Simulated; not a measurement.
Entries from a set of simulations; values are calculated unless marked as measured.

## Pd(111) / 3.5 Å vacuum / Tc(0001): current against voltage

The cell holds 23 atoms: 11 Pd and 12 Tc. Cell: a = 2.751 Å, b = 2.751 Å, c = 63.962 Å, α = 90.0°, β = 90.0°, γ = 120.0°. It derives from Pd and Tc. Regions: left lead, 11 atoms (11 Pd); right lead, 12 atoms (12 Tc). Vacuum lies along c.

| Quantity | Value |
| --- | --- |
| method | plane-wave DFT, PBE, PAW files; density and current solved under bias between two reservoirs (Landauer), atoms on ideal sites; PAW set dft+soft_1 (and 1 further level or step) |
| program | unnamed code |
| settings of one run | cutoff 500 eV, 8×8×1 k-mesh, Fermi-Dirac occupations, smearing width 0.1 eV, left face Pd(111), right face Tc(0001), gap 3.5 A, plane to plane, PAW set dft+soft 1 |
| cost | 2 runs, 14 min in all on 4 threads of Intel Xeon Platinum 8375C at 2.90GHz (Ice Lake), shared host (the runs of this entry) |
| notes | The program’s warnings: xc potential rough in thin density. |
| conductance at 0 V | 3.2e14 S/m² |
| current density at -1 V | -2.39e14 A/m² |
| current density at -0.5 V | -1.04e14 A/m² |
| current density at 0.5 V | 1.89e14 A/m² |
| current density at 1 V | 3.76e14 A/m² |
| voltage drop at 1 V | 0.798 V |

The junction passes 3.8e14 A/m² at 1 V and has a conductance of 3.2e14 S/m² at 0 V. With 0.27 G0 per surface cell the junction lies between tunnelling and contact.

[Hosts, paths, dates, database ids (printed as entryN), source tags and the programs' standing remarks are cut or masked in the printed files.]
